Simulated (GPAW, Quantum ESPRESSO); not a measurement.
# Near-edge structure at the C K edge of Mn3GeC (Pm-3m), part 2 of 4

Do two independent programs agree on the C K edge of Mn3GeC (Pm-3m)? The same cell and functional are run with XSpectra and with GPAW.

Quantum ESPRESSO 7.5 and GPAW 26.7.0; core-hole supercells, plane-wave PAW LDA.

So far. Step 2 (Ground state of the crystal (Quantum ESPRESSO)): The mesh shows no gap, so the system is treated as a metal and the core electron is put at the Fermi level (neutral cell). Step 3 (Spectrum without a core hole, C atom 5 (Quantum …): Main maxima below 24 eV (height): 2.9 eV (1.73), 8.7 eV (1.54), 15.4 eV (1.18), 16.4 eV (1.45), 17.2 eV (1.42) and 23.4 eV (1.06).

**6. The atom with a core hole (Quantum ESPRESSO)**

Level of this step: all-electron atom with a core hole and its PAW potential, LDA, scalar-relativistic (Quantum ESPRESSO).

The final state has one core electron fewer, so a PAW data set is made for an atom with that hole.

C.lda-n-kjpaw-1sch.ld1.in reads:

```
&input
   title='C', zed=6., rel=1, iswitch=3, dft='PZ',
   config='1s1 2s2 2p3'
/
&inputp
   file_pseudopw='C.lda-n-kjpaw-1sch.UPF', author='',
   lpaw=.true.,
   pseudotype=3,
   lloc=-1,
   rcloc=0.9,
   which_augfun='PSQ',
   rmatch_augfun_nc=.true.,
   nlcc=.true.,
   new_core_ps=.true.,
   rcore=0.7,
   tm=.true.,
   zval=5,
   lgipaw_reconstruction=.true., use_paw_as_gipaw=.true.
/
4
2S  1  0  2.00  0.00  1.00  1.20  0.0
2S  1  0  0.00  3.00  1.00  1.20  0.0
2P  2  1  3.00  0.00  0.90  1.40  0.0
2P  2  1  0.00  0.05  0.90  1.40  0.0
```

Command:

```bash
$ ld1.x < C.lda-n-kjpaw-1sch.ld1.in > C.lda-n-kjpaw-1sch.ld1.out
```

What it wrote:

```text
     [... banner and references ...]
PAW data will be used for GIPAW calculation
     --------------------------- All-electron run ----------------------------

     C
     scalar relativistic calculation

     atomic number is  6.00
     dft =PZ   lsd =0 sic =0 latt =0  beta=0.20 tr2=1.0E-14
     Exchange-correlation= PZ
                           (   1   1   0   0   0   0   0)
     mesh =1073 r(mesh) = 100.30751 a.u. xmin = -7.00 dx = 0.01250
     1 Ry =  13.60569312 eV, c = 137.03599908

     n l     nl                  e(Ry)          e(Ha)          e(eV)
     1 0     1S 1( 1.00)       -23.2328       -11.6164      -316.0979
     2 0     2S 1( 2.00)        -1.1818        -0.5909       -16.0797
     2 1     2P 1( 3.00)        -0.5717        -0.2859        -7.7784

     final scf error:  6.3E-15 reached in  32 iterations

     Etot =     -53.774043 Ry,     -26.887022 Ha,    -731.633133 eV

     Ekin =      53.372641 Ry,      26.686321 Ha,     726.171780 eV
     Encl =    -128.611913 Ry,     -64.305957 Ha,   -1749.854222 eV
     Eh   =      28.740609 Ry,      14.370304 Ha,     391.035902 eV
     Exc  =      -7.275380 Ry,      -3.637690 Ha,     -98.986593 eV

     normalization and overlap integrals

     s(1S/1S) =  1.000000  <r> =   0.2594  <r2> =    0.0906  r(max) =   0.1688
     s(1S/2S) = -0.000134
     s(2S/2S) =  1.000000  <r> =   1.4319  <r2> =    2.4901  r(max) =   1.1005
     s(2P/2P) =  1.000000  <r> =   1.4619  <r2> =    2.8072  r(max) =   0.9712

     ------------------------ End of All-electron run ------------------------

     --------------------- Generating PAW atomic setup --------------------

      Generating local potential from pseudized AE potential:
      Matching radius rcloc =   0.9000

[...]
(   1   1   0   0   0   0   0)
     mesh =1073 r(mesh) = 100.30751 a.u. xmin = -7.00 dx = 0.01250
     1 Ry =  13.60569312 eV, c = 137.03599908

     n l     nl                  e(Ry)          e(Ha)          e(eV)
[...]
final scf error:  6.3E-15 reached in  32 iterations

     Etot =     -53.774043 Ry,     -26.887022 Ha,    -731.633133 eV

     Ekin =      53.372641 Ry,      26.686321 Ha,     726.171780 eV
     Encl =    -128.611913 Ry,     -64.305957 Ha,   -1749.854222 eV
     Eh   =      28.740609 Ry,      14.370304 Ha,     391.035902 eV
     Exc  =      -7.275380 Ry,      -3.637690 Ha,     -98.986593 eV

     normalization and overlap integrals

     s(1S/1S) =  1.000000  <r> =   0.2594  <r2> =    0.0906  r(max) =   0.1688
     s(1S/2S) = -0.000134
     s(2S/2S) =  1.000000  <r> =   1.4319  <r2> =    2.4901  r(max) =   1.1005
     s(2P/2P) =  1.000000  <r> =   1.4619  <r2> =    2.8072  r(max) =   0.9712

     ------------------------ End of All-electron run ------------------------

     ---------------------- Testing the pseudopotential ----------------------

     C
     scalar relativistic calculation

     atomic number is  6.00   valence charge is  5.00
     dft = SLA  PZ   NOGX NOGC   lsd =0 sic =0 latt =0  beta=0.20 tr2=1.0E-14
     mesh =1073 r(mesh) = 100.30751 xmin = -7.00 dx = 0.01250

     n l     nl             e AE (Ry)        e PS (Ry)    De AE-PS (Ry)
     1 0     2S   1( 2.00)       -1.18184       -1.18185        0.00001
     2 1     2P   1( 3.00)       -0.57170       -0.57171        0.00000

     eps = 2.8E-17  iter =  4

     Etot =     -53.774043 Ry,     -26.887022 Ha,    -731.633133 eV
     Etotps =   -21.421566 Ry,     -10.710783 Ha,    -291.455247 eV

     Ekin =      19.252164 Ry,       9.626082 Ha,     261.939038 eV
     Encl =     -49.305716 Ry,     -24.652858 Ha,    -670.838446 eV
     Ehrt =      15.907365 Ry,       7.953682 Ha,     216.430725 eV
     Ecxc =      -7.275378 Ry,      -3.637689 Ha,     -98.986565 eV
     (Ecc =      -0.299787 Ry,      -0.149894 Ha,      -4.078811 eV)

     ---------------------- End of pseudopotential test ----------------------
```

Run time: 0.63 s. Hardware: 1 MPI rank of Arm Neoverse V2, shared host; peak memory 0.12 GiB.

Removing the core electron and adding it to the valence shell costs the free atom 287.2 eV.

**7. Supercell with XCH, C atom 5 (Quantum ESPRESSO)**

The holes are 5.4 Å apart. The excited electron is kept in the cell, where it fills the lowest empty states and screens the hole.

scf.in reads:

```
&control
   calculation='scf', prefix='x', pseudo_dir='../pp', outdir='tmp', tprnfor=.true.
/
&system
   ibrav=0, nat=10, ntyp=4, nbnd=78
   ecutwfc=57, ecutrho=560
   occupations='smearing', smearing='mv', degauss=0.015
   nspin=2
   starting_magnetization(2)=0.40
/
&electrons
   conv_thr=1.0e-07, electron_maxstep=120
   mixing_beta=0.3, mixing_mode='local-TF'
/
ATOMIC_SPECIES
Ge 1.0 Ge.lda-n-kjpaw.UPF
Mn 1.0 Mn.lda-spn-kjpaw.UPF
C0 1.0 C.lda-n-kjpaw-1sch.UPF
C 1.0 C.lda-n-kjpaw.UPF
CELL_PARAMETERS angstrom
  3.79336200 0.00000000 3.79336200
  0.00000000 3.79336200 3.79336200
  0.00000000 -3.79336200 3.79336200
ATOMIC_POSITIONS crystal
Ge   0.00000000 0.00000000 0.00000000
Ge   0.00000000 0.50000000 0.50000000
Mn   0.50000000 0.00000000 0.50000000
Mn   0.50000000 0.50000000 0.00000000
Mn   0.00000000 0.50000000 0.00000000
Mn   0.00000000 0.00000000 0.50000000
Mn   0.50000000 0.00000000 0.00000000
Mn   0.50000000 0.50000000 0.50000000
C0   0.50000000 0.25000000 0.75000000
C    0.50000000 0.75000000 0.25000000
K_POINTS automatic
7 7 7 0 0 0
```

Command:

```bash
$ OMP_NUM_THREADS=1 mpirun --oversubscribe --bind-to none -np 4 pw.x -nk 4 -in scf.in > scf.out
```

What it wrote:

```text
     [... banner and references ...]
[banner, memory and clock lines left out]
using ibrav=0 with symmetry is DISCOURAGED, use correct ibrav instead

     G-vector sticks info

     bravais-lattice index     =            0
     lattice parameter (alat)  =      10.1377  a.u.
     unit-cell volume          =     736.7149 (a.u.)^3
     number of atoms/cell      =           10
     number of atomic types    =            4
     number of electrons       =       107.00
     number of Kohn-Sham states=           78
     kinetic-energy cutoff     =      57.0000  Ry
     charge density cutoff     =     560.0000  Ry
     scf convergence threshold =      1.0E-07
     mixing beta               =       0.3000
     number of iterations used =            8  local-TF  mixing
     Exchange-correlation= SLA  PZ   NOGX NOGC
                           (   1   1   0   0   0   0   0)

     celldm(1)=  10.137670  celldm(2)=   0.000000  celldm(3)=   0.000000
     celldm(4)=   0.000000  celldm(5)=   0.000000  celldm(6)=   0.000000

     crystal axes: (cart. coord. in units of alat)
               a(1) = (   0.707107   0.000000   0.707107 )
               a(2) = (   0.000000   0.707107   0.707107 )
               a(3) = (   0.000000  -0.707107   0.707107 )

     reciprocal axes: (cart. coord. in units 2 pi/alat)
               b(1) = (  1.414214  0.000000 -0.000000 )
               b(2) = ( -0.707107  0.707107  0.707107 )
               b(3) = ( -0.707107 -0.707107  0.707107 )

     PseudoPot. #1 for Ge:     Pseudo is Projector augmented-wave + core cor, Zval =  4.0

[...]
k = 0.0000 0.0000 0.0000 (  5329 PWs)   bands (ev):

   -62.9318 -62.8873 -62.8873 -62.8873 -62.8658 -62.8658 -32.3992 -32.2226
   -32.2226 -32.2226 -32.1118 -32.1118 -32.1118 -32.0046 -32.0046 -31.9809
   -31.9809 -31.9809 -31.9356 -31.9356 -31.9356 -31.8972 -31.8972 -31.8972
[...]
16.6638  16.6638  16.6638  16.7639  16.8159  16.8159  16.8159  16.8904
    16.8904  16.8904  18.2772  18.9968  18.9968  18.9968  22.7548  22.7548
    24.5969  25.6462  25.6462  25.6462  28.0500  28.3892

     [... bands of 39 further k-points ...]

     the Fermi energy is    16.1281 ev

!    total energy              =   -2049.76230145 Ry
     total all-electron energy =    -22392.881922 Ry
     estimated scf accuracy    <       0.00000005 Ry
     smearing contrib. (-TS)   =       0.00076582 Ry
     internal energy E=F+TS    =   -2049.76306727 Ry

     The total energy is F=E-TS. E is the sum of the following terms:
     one-electron contribution =    -663.64379886 Ry
     hartree contribution      =     394.43568777 Ry
     xc contribution           =    -170.86078826 Ry
     ewald contribution        =    -859.96659067 Ry
     one-center paw contrib.   =    -749.72757726 Ry

     total magnetization       =     4.99 Bohr mag/cell
     absolute magnetization    =     5.66 Bohr mag/cell

     convergence has been achieved in  16 iterations

     Forces acting on atoms (cartesian axes, Ry/au):

     atom    1 type  1   force =     0.00000000    0.00000000   -0.00000000
     atom    2 type  1   force =    -0.00000000   -0.00000000    0.00000000
     atom    3 type  2   force =    -0.00000000    0.00000000    0.00857275
[...]
atom    9 type  3   force =    -0.00000000   -0.00000000    0.00000000
     atom   10 type  4   force =     0.00000000    0.00000000    0.00000000

     Total force =     0.020999     Total SCF correction =     0.000898

     XML data file, charge density, pseudopotentials, collected wavefunctions
```

The job ended after 2.5 min (4 MPI ranks; peak memory 0.4 GiB; 10 min of CPU time).

Energy with the hole: -304670.680 eV, cores included.

**8. Spectrum with XCH, C atom 5 (Quantum ESPRESSO)**

The Lanczos recursion gives the spectrum without computing empty bands; each polarisation needs a run of its own on the full k mesh. xe0 is set between filled and empty states, and states below it are cut, here at the Fermi level, which holds the excited electron. The file of filecore holds the core orbital, taken from the hole-free data set.

xspectra.in reads:

```
&input_xspectra
   calculation='xanes_dipole', edge='K'
   prefix='x', outdir='tmp', xiabs=3, xe0=16.1281
   xonly_plot=.false., x_save_file='xanes.sav'
   xniter=3000, xcheck_conv=20, xerror=0.005
   xcoordcrys=.false., xepsilon(1)=1, xepsilon(2)=0, xepsilon(3)=0
/
&plot
   xnepoint=413, xemin=-10, xemax=45, terminator=.true., cut_occ_states=.true.
   xgamma=0.4
/
&pseudos
   filecore='../C.wfc'
/
&cut_occ
   cut_desmooth=0.1, cut_stepl=0.05, cut_stepu=0.05, cut_ierror=1e-5
/
8 8 8 0 0 0
```

Command:

```bash
$ OMP_NUM_THREADS=1 mpirun --oversubscribe --bind-to none -np 4 xspectra.x -nk 4 -in xspectra.in > xspectra.out
```

What it wrote:

```text
     [... banner and references ...]
Reading input_file

     calculation: xanes_dipole

     xepsilon  [cartesian coordinates]:   1.000000   0.000000   0.000000

     xonly_plot: FALSE
        => complete calculation: Lanczos + spectrum plot

     filecore (core-wavefunction file): ../C.wfc

     main plot parameters:
        cut_occ_states: TRUE
        gamma_mode:  constant
        -> using xgamma [eV]:  0.40
        xemin [eV]: -10.00
        xemax [eV]:  45.00
        xnepoint:  413
        xe0 [eV]:  16.128100 (energy zero read in input file)

     WARNING: variable ef_r is obsolete

                      Reading SCF save directory: x.save

     tmp/x.save/

     Exchange-correlation= PZ
                           (   1   1   0   0   0   0   0)

     G-vector sticks info

                           Getting the Fermi energy

     From SCF save directory (spin polarized work):
        ehomo [eV]:   16.4922 (highest occupied level:max of up and down)
        elumo [eV]:   16.4948 (lowest occupied level:min of up and down)
        ef    [eV]:   16.4922

     -> ef (in eV) will be written in x_save_file

                           Energy zero of the spectrum

     -> ef will NOT be used as energy zero of the spectrum
       (because xe0 read in input file)

     G-vector sticks info

     bravais-lattice index     =            0
     lattice parameter (alat)  =      10.1377  a.u.
     unit-cell volume          =     736.7149 (a.u.)^3
     number of atoms/cell      =           10
     number of atomic types    =            4
     number of electrons       =       107.00
     number of Kohn-Sham states=           78
     kinetic-energy cutoff     =      57.0000  Ry
     charge density cutoff     =     560.0000  Ry
     Exchange-correlation= PZ
                           (   1   1   0   0   0   0   0)

     celldm(1)=  10.137670  celldm(2)=   0.000000  celldm(3)=   0.000000
     celldm(4)=   0.000000  celldm(5)=   0.000000  celldm(6)=   0.000000

     crystal axes: (cart. coord. in units of alat)
               a(1) = (   0.707107   0.000000   0.707107 )
               a(2) = (   0.000000   0.707107   0.707107 )
               a(3) = (   0.000000  -0.707107   0.707107 )

     reciprocal axes: (cart. coord. in units 2 pi/alat)
               b(1) = (  1.414214  0.000000 -0.000000 )
               b(2) = ( -0.707107  0.707107  0.707107 )
               b(3) = ( -0.707107 -0.707107  0.707107 )

     PseudoPot. #1 for Ge:     Pseudo is Projector augmented-wave + core cor, Zval =  4.0

     PseudoPot. #2 for Mn:     Pseudo is Projector augmented-wave + core cor, Zval = 15.0

     ../pp/C.lda-n-kjpaw-1sch.UPF
     Pseudo is Projector augmented-wave + core cor, Zval =  5.0
     Shape of augmentation charge: PSQ
     Using radial grid of 1073 points,  4 beta functions with:
                l(1) =   0
                l(2) =   0
                l(3) =   1
                l(4) =   1
     Q(r) pseudized with 0 coefficients

     ../pp/C.lda-n-kjpaw.UPF
     Pseudo is Projector augmented-wave + core cor, Zval =  4.0
     Shape of augmentation charge: PSQ
     Using radial grid of 1073 points,  4 beta functions with:
                l(1) =   0
                l(2) =   0
                l(3) =   1
                l(4) =   1
     Q(r) pseudized with 0 coefficients

     atomic species   valence    mass     pseudopotential
     Ge                4.00     1.00000     Ge( 1.00)
     Mn               15.00     1.00000     Mn( 1.00)
     C0                5.00     1.00000     C ( 1.00)
     C                 4.00     1.00000     C ( 1.00)

     Starting magnetic structure
     atomic species   magnetization
     Ge              0.000
     Mn              0.400
     C0              0.000
     C               0.000

     48 Sym. Ops., with inversion, found

   Cartesian axes

     site n.     atom                  positions (alat units)
         1        Ge     tau(   1) = (   0.0000000   0.0000000   0.0000000  )
         2        Ge     tau(   2) = (   0.0000000   0.0000000   0.7071068  )
[...]
8        Mn     tau(   8) = (   0.3535534   0.0000000   1.0606602  )
         9        C0     tau(   9) = (   0.3535534  -0.3535534   1.0606602  )
        10        C      tau(  10) = (   0.3535534   0.3535534   1.0606602  )

     number of k points=   512  Marzari-Vanderbilt smearing, width (Ry)=  0.0150

     Number of k-points >= 100: set verbosity='high' to print them.

     Dense  grid:   164913 G-vectors     FFT dimensions: (  80,  80,  80)

     Smooth grid:    42951 G-vectors     FFT dimensions: (  50,  50,  50)

     The potential is recalculated from file :
     tmp/x.save/charge-density

     Starting wfcs are   76 atomic +    2 random wfcs
     Checking if some PAW data can be deallocated...

               Reading core wavefunction file for the absorbing atom

     ../C.wfc successfully read

                              Attributing the PAW radii
                     for the absorbing atom [units: Bohr radius]

        PAW proj 1: r_paw(l= 0)= 1.80  (1.5*r_cut)
        PAW proj 2: r_paw(l= 0)= 1.80  (1.5*r_cut)
        PAW proj 3: r_paw(l= 1)= 2.10  (1.5*r_cut)
        PAW proj 4: r_paw(l= 1)= 2.10  (1.5*r_cut)

        NB: The calculation will not necessary use all these r_paw values.
            - For a edge in the electric-dipole approximation,
              only the r_paw(l=1) values are used.
            - For a K edge in the electric-quadrupole approximation,
              only the r_paw(l=2) values are used.

            - For a L2 or L3 edge in the electric-quadrupole approximation,

              all projectors (s, p and d) are used.

     init_gipaw_1: projectors nearly linearly dependent:
     ntyp =  4, l/n1/n2 =  1 2 1  0.99384611

                          Starting XANES calculation
                     in the electric dipole approximation

     Method of calculation based on the Lanczos recursion algorithm
        - STEP 1: Construction of a kpoint-dependent Lanczos basis,
          in which the Hamiltonian is tridiagonal (each 'iter'
          corresponds to the calculation of one more Lanczos vector)
        - STEP 2: Calculation of the cross-section as a continued fraction
          averaged over the k-points.

     ... Begin STEP 1 ...

        Radial transition matrix element(s) used in the calculation of the
        initial vector of the Lanczos basis (|tilde{phi}_abs> normalized)
        | For PAW proj. (l=1) #1: radial matrix element =   0.223614813
        | For PAW proj. (l=1) #2: radial matrix element =   0.258003909

NB: the   256 k-point are not all listed below because npool=  4
        |-------------------------------------------------------------
        ! k-point #     1:  ( 0.0000,  0.0000,  0.0000),  0.0020,   1
        |-------------------------------------------------------------
 okvan= T
        |   Norm of the initial Lanczos vector: 0.17340259E+00
        |   Estimated error at iter     20:   1.00640306
        |   Estimated error at iter     40:   0.90246097
        |   Estimated error at iter     60:   0.77344757
        |   Estimated error at iter     80:   0.53518906
        |   Estimated error at iter    100:   0.08832485
        !   => CONVERGED at iter    120 with error=  0.00218099
        |-------------------------------------------------------------
        ! k-point #     2:  (-0.0884, -0.0884,  0.0884),  0.0020,   1
        |-------------------------------------------------------------
 okvan= T
        |   Norm of the initial Lanczos vector: 0.17340262E+00
[...]
!   => CONVERGED at iter    500 with error=  0.00350500
        |-------------------------------------------------------------
     [... 253 further k-points ...]
        ! k-point #   256:  (-0.7071, -0.0000,  1.2374),  0.0020,   1
        |-------------------------------------------------------------
 okvan= T
        |   Norm of the initial Lanczos vector: 0.17340276E+00
[...]
|   Estimated error at iter    220:   0.05487485
        |   Estimated error at iter    240:   0.03613835
        |   Estimated error at iter    260:   0.02223890
        !   => CONVERGED at iter    280 with error=  0.00134716

     Results of STEP 1 successfully written in x_save_file
     x_save_file name:
     ->  xanes.sav
     x_save_file version:  2

     ... End STEP 1 ...

     ... Begin STEP 2 ...

     The spectrum is calculated using the following parameters:
        xe0 [eV]:   16.1281
        the occupied states are elimintate from the spectrum
        xemin [eV]: -10.00
        xemax [eV]:  45.00
        xnepoint:  413
        constant broadening parameter [eV]:    0.400
        Core level energy [eV]:  -284.2
         (from electron binding energy of neutral atoms in X-ray data booklet)

     Cross-section successfully written in xanes.dat

     ... End STEP 2 ...

                                END JOB XSpectra
```

It took 12 min on 4 MPI ranks; peak memory 0.27 GiB.

The C K spectrum, C atom 5, excited-electron core hole (neutral cell) (energy from the energy zero of the input (xe0, at the border of filled and empty states); intensity scaled to a mean of 1 over the first 20 eV; the points at xe0, where the cut of filled states can leave a spike, are interpolated):

| E (eV) | intensity |
| --- | --- |
| -2.0 | 0.08 |
| -1.5 | 0.11 |
| -1.0 | 0.15 |
| -0.5 | 0.24 |
| 0.0 | 0.56 |
| 0.5 | 1.08 |
| 1.0 | 1.77 |
| 1.5 | 2.16 |
| 2.0 | 2.16 |
| 2.5 | 1.84 |
| 3.0 | 1.32 |
| 3.5 | 1.22 |
| 4.0 | 1.30 |
| 4.5 | 1.08 |
| 5.0 | 0.87 |
| 5.5 | 0.61 |
| 6.0 | 0.50 |
| 6.5 | 0.65 |
| 7.0 | 0.89 |
| 7.5 | 1.26 |
| 8.0 | 1.54 |
| 8.5 | 1.55 |
| 9.0 | 1.50 |
| 9.5 | 1.08 |
| 10.0 | 0.72 |
| 10.5 | 0.63 |
| 11.0 | 0.65 |
| 11.5 | 0.58 |
| 12.0 | 0.54 |
| 12.5 | 0.57 |
| 13.0 | 0.66 |
| 13.5 | 0.91 |
| 14.0 | 1.11 |
| 14.5 | 1.19 |
| 15.0 | 1.15 |
| 15.5 | 1.12 |
| 16.0 | 1.20 |
| 16.5 | 1.14 |
| 17.0 | 0.88 |
| 17.5 | 0.62 |
| 18.0 | 0.47 |
| 18.5 | 0.40 |
| 19.0 | 0.36 |
| 19.5 | 0.29 |
| 20.0 | 0.29 |
| 20.5 | 0.37 |
| 21.0 | 0.49 |
| 21.5 | 0.62 |
| 22.0 | 0.77 |
| 22.5 | 0.94 |
| 23.0 | 0.89 |
| 23.5 | 0.64 |
| 24.0 | 0.55 |
| 24.5 | 0.57 |
| 25.0 | 0.52 |
| 25.5 | 0.50 |
| 26.0 | 0.46 |
| 26.5 | 0.50 |
| 27.0 | 0.51 |
| 27.5 | 0.56 |
| 28.0 | 0.48 |
| 28.5 | 0.50 |
| 29.0 | 0.56 |
| 29.5 | 0.52 |
| 30.0 | 0.46 |
| 30.5 | 0.38 |
| 31.0 | 0.35 |
| 31.5 | 0.40 |
| 32.0 | 0.50 |

Main maxima below 24 eV (height): 1.7 eV (2.20), 3.9 eV (1.31), 8.3 eV (1.58), 14.6 eV (1.19), 15.9 eV (1.20) and 22.6 eV (0.95). 

The total-energy difference is 286.10 eV. One term is added: -6.67 eV, since the hole is spin-paired here and a spin-polarised one costs that much less in the free atom (computed apart). The photon energy is then 279.43 eV. The functional leaves an error in such absolute values: in the free atom LDA prices this hole 2.9 eV below PBE (computed apart), and PBE is itself good to a few eV.

(Continued in part 3 of 4.)

[Banner, clock and machine lines of the logs are left out without a mark of their own.]

[Logs are printed without paths, hosts, clocks, repeated set-up lines and the standing remarks that a program may print on its own settings, such as how far it seeks lower states.]

[Hosts, paths, dates, database ids (printed as entryN), source tags and the programs' standing remarks are cut or masked in the printed files.]

[Lists of maxima count a maximum above −3 eV only where it reaches 4 % of the highest in the window and stands out from its surroundings by 2 % of it (1.5 % where it reaches 55 %); shoulders and weaker maxima are passed over, and of the rest the first, up to two pre-edge ones and the few strongest are named.]
